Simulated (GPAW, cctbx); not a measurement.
# How far are the atoms of GaSn2Se4 from free atoms?

Aim: compute the bonding part of the density of GaSn2Se4, find which reflections carry it, and see how it biases an ordinary refinement.

The cell comes from substitution in a known structure type and wasn't matched to any measured phase. All numbers below are calculated.

**1. Relax the structure**

The density hangs on the geometry, so cell and atoms are relaxed first, with the symmetry held. The cutoff is set higher than for the density because stress converges slowly with plane waves.

Settings: GPAW 26.7.0, PBE, 570 eV, 3×3×3 k-points, Fermi–Dirac width 0.05 eV, BFGS to 0.03 eV/Å.

```text
cell
1.0
     5.862000000    0.000000000    0.000000000
     0.000000000    5.862000000    0.000000000
    -2.931000000   -2.931000000    5.724000000
Sn Se Ga
2 4 1
Direct
0.250000000 0.750000000 0.500000000
0.750000000 0.250000000 0.500000000
0.142600000 0.142600000 0.766600000
0.624000000 0.624000000 0.766600000
0.857400000 0.376000000 0.233400000
0.376000000 0.857400000 0.233400000
0.000000000 0.000000000 0.000000000
```

```console
$ OMP_NUM_THREADS=1 mpirun -n 4 gpaw python run.py > gpaw.log
```

```text
BFGS:    0      -25.541861        1.669149
BFGS:    1      -25.773480        1.510544
BFGS:    2      -26.850139        0.684039
BFGS:    3      -27.075236        0.187856
...
BFGS:   25      -27.594557        0.114914
BFGS:   26      -27.606103        0.059185
BFGS:   27      -27.609969        0.018969
cell  6.9771 6.9771 6.8150  120.79 120.79 90.00
volume 228.868 A^3, largest force 0.021 eV/A, largest stress 0.03 GPa
```

The cell moved far, while the k-mesh and basis were chosen for the start, so the final shape may be somewhat biased.

After 27 steps the volume has changed by +16.4 % and the energy by -2.068 eV; the largest stress left is 0.03 GPa. It took 5.6 min on 4 cores of Arm Neoverse V1 (shared host), peak memory 1.6 GiB.

Relaxed structure: I-42m (no. 121), a = 6.9771 Å, b = 6.9771 Å, c = 9.4029 Å, α = 90.00°, β = 90.00°, γ = 90.00°.

```csv
atom,mult.,x,y,z
Sn1,4,1/2,0,3/4
Se1,8,0.2749,0.2749,0.6113
Ga1,2,0,0,0
```

**2. Density and charge transfer**

X-rays see the whole electron density, so the PAW density is rebuilt with its core regions. Subtracting spherical free atoms from the same code cancels the cores and leaves the deformation density Δρ, the part due to bonding.

Settings: PBE, 450 eV, 4×4×4 k-points, Fermi–Dirac width 0.05 eV; primitive cell of 7 atoms.

```console
$ OMP_NUM_THREADS=1 mpirun -n 4 gpaw python run.py > gpaw.log
```

```text
|iter:   1|       0s |  -28.155541 | -0.16 |       |
|iter:   2|       2s |  -28.023834 | -1.90 | -1.15 |
|iter:   3|       4s |  -27.539550 | -1.85 | -1.21 |
...
|iter:   7|      11s |  -27.497260c| -5.63 | -3.21 |
|iter:   8|      13s |  -27.497265c| -6.69 | -3.81 |
|iter:   9|      15s |  -27.497266c| -7.48c| -4.47c|
```

```text
grid (70, 70, 70)  electrons 267.000  moved by bonding 1.410 e
deformation density beyond 0.5 A of the nuclei: max 0.115, min -0.065 e/A^3
atom        x       y       z   Voronoi charge  moment
Sn1    0.5000  0.7500  0.2500      0.285       0.00
Sn2    0.5000  0.2500  0.7500      0.285       0.00
Se3    0.5498  0.8862  0.8862     -0.189       0.00
Se4    0.4502  0.3363  0.3363     -0.189       0.00
Se5    0.0000  0.1138  0.6637     -0.189       0.00
Se6    0.0000  0.6637  0.1138     -0.189       0.00
Ga7    0.0000  0.0000  0.0000      0.185       0.00
mean inner potential of superposed free atoms 12.087 V
total magnetic moment 0.000 muB
```

Deformation density in a plane through the shortest contact of the Se atom at the origin, in 0.01 e/Å³ (clipped at ±99); x from -1.6 to 4.1 Å, y from 2.4 down to -2.4 Å:

```text
 -2   0   .   .   0  -3  -2  -1  -1   0   0   0   0   0   0   0
 -2  -2  -1  -1  -2  -1  -1  -1  -1  -1   0   0   0   0   0   0
 -2  -2   0   3   3   1   0  -1  -1  -1  -1   0   0   0   0   0
 -1   0   3   6   6   2   1   0  -1  -2  -2  -2  -1   0   0   0
 -1   0   2   5   2  -2   0   3   1  -3  -5  -5  -3  -1   0   0
 -1  -1   0   0   .  -4  -1   8   5  -4  -2   .  -6  -4  -1   0
 -1  -1  -1   0   .   .   0  11   6  -5   .   .  -1  -5  -2  -1
 -1  -1   0   1   .  -3  -1   7   4  -4  -3   .  -5  -4  -2  -1
 -1   0   1   2   0  -3  -1   2   1  -2  -3  -2   1   1   0  -1
 -1   0   0   1   1  -1  -1   0   0   1   4   9  10   5   1   0
 -1  -1   0   0   0   0   0   0   0   1   4   7   5   1   0   1
 -1  -1  -1   0   0   0   0   0   0  -1  -3  -4   .  -6  -1   3
 -1  -1  -1  -1  -1  -1   0   0   0  -1  -3   .   .   .   2   6
```

Atoms in or within 0.15 Å of the plane: Se (0.0, 0.0), Se (2.9, -2.4), Ga (2.5, 0.0) Å. Dots mark points within about 0.45 Å of a nucleus; large values next to them are atomic features.

Se gains most (-0.19 e) and Sn loses most (+0.28 e); Se is the most electronegative element, but the order of the others doesn't follow electronegativity. Such charges fall far short of formal ones, since overlapping free atoms already put density on their neighbours. Along the shortest contact from the Se atom at the map's origin, Se–Ga at 2.45 Å, Δρ is +0.10 e/Å³ at the midpoint and highest, +0.11, 1.11 Å from Se (points within 0.5 Å of a nucleus left out): a bond charge, the mark of covalency. At the midpoints of other shortest contacts it is +0.06 (Sn–Se, 2.80 Å) e/Å³. Point values carry grid noise of about 0.01 e/Å³. The run needed 9 iterations, 23 s.

**3. Structure factors**

The Fourier components of Δρ, added to those of the free atoms, give the static X-ray structure factors; the Mott–Bethe relation turns them into the Fourier components V of the potential that fast electrons feel.

```text
static structure factors of the conventional cell: F in electrons, V (Mott-Bethe) in volts
   h  k  l      d  |F| table  |F| free   |F| DFT   change   |V| free  |V| DFT  change %
   1  0  1  5.6031    88.638    88.625    88.686    0.061     1.836    1.817     -1.0
   1  1  0  4.9336   121.744   121.785   121.473   -0.312     2.340    2.416      3.3
   0  0  2  4.7015    84.182    84.229    83.873   -0.356     1.558    1.637      5.1
   2  0  0  3.4886     4.543     4.573     3.311   -1.262     0.164    0.010    -93.8
   1  1  2  3.4035   321.147   321.294   321.927    0.633     5.760    5.685     -1.3
   2  1  1  2.9615    51.612    51.641    51.938    0.297     0.883    0.856     -3.1
   1  0  3  2.8591    34.100    34.097    33.787   -0.310     0.540    0.565      4.7
   2  0  2  2.8015   151.366   151.414   151.574    0.160     2.440    2.427     -0.5
   2  2  0  2.4668   404.604   404.666   404.876    0.210     6.308    6.295     -0.2
   0  0  4  2.3507     8.253     8.027     8.513    0.487     0.109    0.136     24.7
   3  0  1  2.2577    23.946    24.089    24.237    0.149     0.416    0.409     -1.8
   2  1  3  2.2113    83.668    83.591    83.626    0.034     1.246    1.245     -0.1
   3  1  0  2.2064   121.697   121.786   121.902    0.115     1.726    1.721     -0.3
   2  2  2  2.1844    77.089    77.167    77.189    0.022     1.045    1.044     -0.1
```

The largest X-ray change is -1.26 e on 200, 27.6 % of |F|. For electrons V goes as (Z − F)/g², so a change of F counts against Z − F, which is small at low angle and wherever the atoms' terms cancel: |V| of 200 moves by -93.8 % (0.16 to 0.01 V) against -27.6 % in |F|. These compare absolute values; so weak a component may also change sign. The tabulated Hartree–Fock atoms differ from the free DFT atoms by up to 0.23 e, so the choice of reference atom matters too.

**4. Convergence**

Cutoff and k-mesh: one is changed at a time, to find what the result needs.

```csv
run,ΔF 200 (e),ΔF 112 (e),ΔF 004 (e),q(Se) (e),moved (e),time
450 eV 4×4×4,-1.262,+0.633,+0.487,-0.189,1.410,23 s
250 eV 4×4×4,-1.263,+0.630,+0.498,-0.189,1.477,10 s
350 eV 4×4×4,-1.264,+0.634,+0.487,-0.189,1.418,15 s
750 eV 4×4×4,-1.261,+0.631,+0.486,-0.189,1.416,45 s
450 eV 2×2×2,-1.312,+0.673,+0.481,-0.197,1.436,11 s
450 eV 3×3×3,-1.266,+0.633,+0.499,-0.189,1.412,13 s
```

Within 0.03 e of the base on all three: 250 eV 4×4×4, 450 eV 3×3×3, 350 eV 4×4×4 and 750 eV 4×4×4. The largest error, 0.050 e, comes with 450 eV 2×2×2. Times are from shared hosts.

**5. What a spherical-atom refinement makes of it**

Routine crystallography fits spherical atoms. To see the bias, intensities are simulated from tabulated atoms plus the DFT change ΔF, so that bonding alone can misfit (7638 reflections of the full sphere, merged to the counts below, to 0.5 Å, 0.5 % proportional noise plus counting noise, assumed isotropic U as listed, Δρ smeared by the mean U) and refined with cctbx over different ranges.

```
                    range  data      R1  GooF  U Sn1 (true 0.0063)  U Se1 (true 0.0073)  U Ga1 (true 0.0076)  largest shift (Å)  Δρ max, min (e/Å³)
                 all data  1032  0.0045  0.96               0.0063               0.0073               0.0076             0.0002         0.20, -0.23
 low resolution, d > 0.84   226  0.0035  1.14               0.0063               0.0073               0.0076             0.0003         0.13, -0.14
     high order, d < 0.75   715  0.0055  0.91               0.0063               0.0073               0.0076             0.0002         0.16, -0.18
occupancies free, d > 0.7   390  0.0035  1.04               0.0063               0.0073               0.0076             0.0002         0.14, -0.10
```

With all data GooF is 0.96, so at this noise the bonding hardly shows; the top residual peak, near noise level, lies 2.10 Å from Se and 2.82 Å from Ga. No U is off by more than 3 s.u. at low resolution. With Sn1 held at 1 and the scale free, the other occupancies refine to Se1 1.000(0.001) and Ga1 0.999(0.002), within three s.u. of full.

**6. Answer**

Bonding moves 1.41 e in the primitive cell of GaSn2Se4 and changes the structure factors of the conventional cell in the table above by at most 1.26 e (200, 27.6 %), and among reflections above 2 % of the strongest by up to 0.9 % (103). The shortest bond, Se–Ga, has Δρ = +0.10 e/Å³ at its midpoint, a covalent bond charge. Within 0.03 e of the base on all three: 250 eV 4×4×4, 450 eV 3×3×3, 350 eV 4×4×4 and 750 eV 4×4×4. The largest error, 0.050 e, comes with 450 eV 2×2×2. With all data GooF is 0.96, so at this noise the bonding hardly shows. Limits: static density, frozen cores, no spin–orbit coupling.

[Outputs are excerpts: Python notices, other lines and further rows are left out; steps that failed or that the build refused (PBEsol, TPSS) are not shown.]

[Logs are printed without paths, hosts, clocks, repeated set-up lines and the standing remarks that a program may print on its own settings, such as how far it seeks lower states.]
